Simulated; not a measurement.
**What other settings do to the phonons of NaLiSn2P2 (built on the sites of a database entry of NaSnP)**

Wanted: the effect of changed and faulty phonon settings on NaLiSn2P2 (built on the sites of a database entry of NaSnP).

Program: an electronic-structure code. Level of theory: DFT LDA, scalar-relativistic, plane waves, norm-conserving pseudopotentials. Results are calculated unless marked as measured.

This is a report of a sequence of runs, with most program output left out.

The structure was built from a prototype and need not be the compound's stable phase.

**1. The starting structure**

It takes space group P3m1 (No. 156, trigonal). The conventional cell has a = 3.813 Å, b = 3.813 Å, c = 10.688 Å, α = 90.00°, β = 90.00°, γ = 120.00°. Li has 3 P at 2.63 Å nearest. Nearest to Na lie 3 P at 2.88 Å. Nearest to Sn lie 3 P at 2.59 Å. Nearest to Sn lie 3 P at 2.57 Å. P has 3 Sn at 2.57 Å and 3 Na at 2.88 Å nearest. Nearest to P lie 3 Sn at 2.59 Å and 3 Li at 2.63 Å. Farther neighbours are not listed.

As a file:

```cif
data_structure
_symmetry_space_group_name_H-M 'P 1'
_symmetry_Int_Tables_number 1
_cell_length_a 3.8134
_cell_length_b 3.8134
_cell_length_c 10.6875
_cell_angle_alpha 90.000
_cell_angle_beta 90.000
_cell_angle_gamma 120.000
_cell_volume 134.60
loop_
_atom_site_label
_atom_site_type_symbol
_atom_site_fract_x
_atom_site_fract_y
_atom_site_fract_z
_atom_site_occupancy
Li1 Li 0.33333 0.66667 0.27523 1
Na2 Na 0.66667 0.33333 0.77475 1
Sn3 Sn 0.00000 0.00000 0.01338 1
Sn4 Sn 0.00000 0.00000 0.47662 1
P5 P 0.33333 0.66667 0.60124 1
P6 P 0.66667 0.33333 0.14038 1
```

**2. Modes at Γ**

The cell comes from relaxations at this level that are not shown. The zone centre comes first: it holds the modes that light can see, as far as symmetry allows. No field response is asked.

The input, input.yaml:

```yaml
crystal:
  lattice:
    - [3.8134286298, 2.9423e-06, 0.0]
    - [-1.906716863, 3.3025245978, 0.0]
    - [0.0, 0.0, 10.687504274]
  atoms:
    - { symbol: Li, position: [0.3333333333, 0.6666666667, 0.2752322242] }
    - { symbol: Na, position: [0.6666666667, 0.3333333333, 0.7747495844] }
    - { symbol: Sn, position: [0.0, 0.0, 0.0133794126] }
    - { symbol: Sn, position: [0.0, 0.0, 0.4766190323] }
    - { symbol: P, position: [0.3333333333, 0.6666666667, 0.6012402626] }
    - { symbol: P, position: [0.6666666667, 0.3333333333, 0.1403814837] }
kpoints:
  mp_grid: { grid: [9, 9, 4] }
hamiltonian:
  xc: lda
  pseudopotentials: { kind: nc }
scf:
  occupations: { method: gaussian, width: 0.01 }
output:
  eigenvalues: true
phonons:
  method: dfpt
```

Launch:

```bash
$ dft run input.yaml --threads 8 --pin off --max-ram 14336MiB --backend cpu --events-out ev --progress --plain --runs-dir out
```

Run time: 3.9 min. Hardware: 8 threads of Arm Neoverse V2, shared host; peak memory 5.1 GiB.

Numbers from this step:

| Quantity | Value |
| --- | --- |
| gap on the k-mesh | 0.1988 eV |
| volume per atom | 22.43 Å³ |
| sum-rule residual before enforcement | 5.27e-5 eV/Å² |
| point group | 3m |
| highest optical mode at the zone centre (no LO-TO term) | 321.4 cm⁻¹ |
| lowest optical zone-centre mode | 40.82 cm⁻¹ |

Without the LO-TO term. Patterns of degenerate modes are one choice out of their space. Modes at Γ, with each element's share of the kinetic energy:

| mode | frequency (cm⁻¹) | symmetry | Li % | Na % | Sn % | P % |
| --- | --- | --- | --- | --- | --- | --- |
| 1 | 0.0 | acoustic | 2 | 7 | 72 | 19 |
| 2 | 0.0 | acoustic | 2 | 7 | 72 | 19 |
| 3 | 0.0 | acoustic | 2 | 7 | 72 | 19 |
| 4 | 40.8 | E | 1 | 3 | 76 | 19 |
| 5 | 40.8 | E | 1 | 3 | 76 | 19 |
| 6 | 63.8 | A1 | 0 | 1 | 79 | 20 |
| 7 | 108.6 | E | 0 | 88 | 11 | 0 |
| 8 | 108.6 | E | 0 | 88 | 11 | 0 |
| 9 | 165.0 | A1 | 2 | 88 | 7 | 3 |
| 10 | 173.6 | E | 92 | 0 | 6 | 1 |
| 11 | 173.6 | E | 92 | 0 | 6 | 1 |
| 12 | 259.6 | E | 4 | 0 | 17 | 79 |
| 13 | 259.6 | E | 4 | 0 | 17 | 79 |
| 14 | 272.2 | A1 | 84 | 2 | 1 | 12 |
| 15 | 274.3 | E | 1 | 1 | 18 | 81 |
| 16 | 274.3 | E | 1 | 1 | 18 | 81 |
| 17 | 301.9 | A1 | 4 | 0 | 23 | 73 |
| 18 | 321.4 | A1 | 7 | 1 | 17 | 75 |

Displacements in mode 4 (40.8 cm⁻¹), the largest set to 1:
```
Li1  0.00  0.65  0.00
Na2  0.00 -0.66  0.00
Sn3  0.00  1.00  0.00
Sn4  0.00 -0.92  0.00
P5   0.00 -0.91  0.00
P6   0.00  0.97  0.00
```

Displacements in mode 12 (259.6 cm⁻¹), the largest set to 1:
```
Li1  0.00 -0.46  0.00
Na2  0.00  0.00  0.00
Sn3  0.00 -0.23  0.00
Sn4  0.00 -0.03  0.00
P5   0.00  0.10  0.00
P6  -0.01  1.00  0.00
```

Before it was imposed, the acoustic sum rule was missed by 5.3e-5 eV/Å². Small misses are needed for a sound result but don't prove that mesh and cutoff are converged. The lowest optical mode is real, 40.8 cm⁻¹.

**3. The dispersion**

The mesh has a single point along some directions, so zone-edge points there are not solved. Linear response on a 2×2×1 q mesh gives force constants as far as a supercell of that size would.

Changes to input.yaml since step 2:

```diff
@@ -13,3 +13,3 @@
 kpoints:
-  mp_grid: { grid: [9, 9, 4] }
+  mp_grid: { grid: [10, 10, 4] }
 hamiltonian:
@@ -23 +23,9 @@
   method: dfpt
+  qmesh: [2, 2, 1]
+  temperatures: { t_max: 1000, t_step: 50 }
+  qpath:
+    path:
+      - [[0.0, 0.0, 0.0], [0.5, 0.0, 0.0], [0.33333333, 0.33333333, 0.0], [0.0, 0.0, 0.0], [0.0, 0.0, 0.5], [0.5, 0.0, 0.5], [0.33333333, 0.33333333, 0.5], [0.0, 0.0, 0.5]]
+      - [[0.5, 0.0, 0.5], [0.5, 0.0, 0.0]]
+      - [[0.33333333, 0.33333333, 0.5], [0.33333333, 0.33333333, 0.0]]
+    npoints: 10
```

The job ended after 21 min (8 threads; peak memory 8.4 GiB).

This step gave:

* gap on the k-mesh: 0.1629 eV
* sum-rule residual before enforcement: 6.07e-5 eV/Å²
* lowest mode on the q mesh (acoustic modes at Γ apart): 15.95 cm⁻¹
* highest frequency at a solved wavevector (no LO-TO term at Γ): 321.4 cm⁻¹

Frequencies (cm⁻¹) solved at each irreducible wavevector; negative means imaginary. Frequencies by wavevector, by row:

```
q in reciprocal lattice units  star  mode 1  mode 2  mode 3  mode 4  mode 16  mode 17  mode 18
                        0 0 0     1       0       0       0    40.8    274.3    301.9    321.4
                     0 -0.5 0     3    15.9    52.2    56.9    67.5    277.8    307.4    314.5
```

Symmetry leaves 2 wavevectors to solve. The lowest mode among them, the acoustic zeros apart, lies at q = (0, -0.5, 0) and is real, 15.9 cm⁻¹.

**4. Test: a smaller cell**

The change under test: a smaller cell. A smaller cell should stiffen most modes. Against the base run the input also has a cap on SCF iterations.

Changes to input.yaml since step 3:

```diff
@@ -2,5 +2,5 @@
   lattice:
-    - [3.8134286298, 2.9423e-06, 0.0]
-    - [-1.906716863, 3.3025245978, 0.0]
-    - [0.0, 0.0, 10.687504274]
+    - [3.6227571983, 2.7952e-06, 0.0]
+    - [-1.8113810199, 3.1373983679, 0.0]
+    - [0.0, 0.0, 10.1531290603]
   atoms:
@@ -19,2 +19,3 @@
   occupations: { method: gaussian, width: 0.01 }
+  max_iter: 70
 output:
```

Elapsed: 5.9 min, on 8 threads; peak memory 7.2 GiB.

The run was cut off at the time limit after its SCF cycle had converged; no result of it is taken.

The program's message: “Warning: phonons: th”

The fault put into the input: a cell 5 % too short on each side.

**5. Test: response accuracy high**

The change under test: response accuracy high. The key sets when the response loops end.

Changes to input.yaml since step 4:

```diff
@@ -2,5 +2,5 @@
   lattice:
-    - [3.6227571983, 2.7952e-06, 0.0]
-    - [-1.8113810199, 3.1373983679, 0.0]
-    - [0.0, 0.0, 10.1531290603]
+    - [3.8134286298, 2.9423e-06, 0.0]
+    - [-1.906716863, 3.3025245978, 0.0]
+    - [0.0, 0.0, 10.687504274]
   atoms:
@@ -19,3 +19,2 @@
   occupations: { method: gaussian, width: 0.01 }
-  max_iter: 70
 output:
@@ -32 +31,2 @@
     npoints: 10
+  response_accuracy: high
```

It took 5.9 min on 8 threads; peak memory 8.4 GiB.

The run was cut off at the time limit after its SCF cycle had converged; no result of it is taken.

The program's message: “Warning: phonons: th”

**6. Summary of results**

- highest optical mode at the zone centre (no LO-TO term), base: 321 cm⁻¹
- lowest optical zone-centre mode, base: 40.8 cm⁻¹

**Reading.** With a smaller cell the run was stopped at its time limit after 353 s, which says nothing on the setting. With response accuracy high the run was stopped at its time limit after 353 s, which says nothing on the setting. The q mesh is too sparse to interpolate, so only the solved wavevectors are given. The program warns that the interpolation holds no quadrupole term, so branches close to Γ can be off in this crystal. Spin-orbit coupling is left out, which can matter for the heavy elements here. A phonon run warned that its eigensolver left some bands unconverged in a pass. The starting cell was built on a prototype and not taken from a measurement, so the phase need not exist. These are harmonic frequencies at zero temperature: anharmonic shifts, linewidths and thermal expansion are left out.

[Logs are printed without paths, hosts, clocks, repeated set-up lines and the standing remarks that a program may print on its own settings, such as how far it seeks lower states.]

[Hosts, paths, dates, database ids (printed as entryN), source tags and the programs' standing remarks are cut or masked in the printed files.]
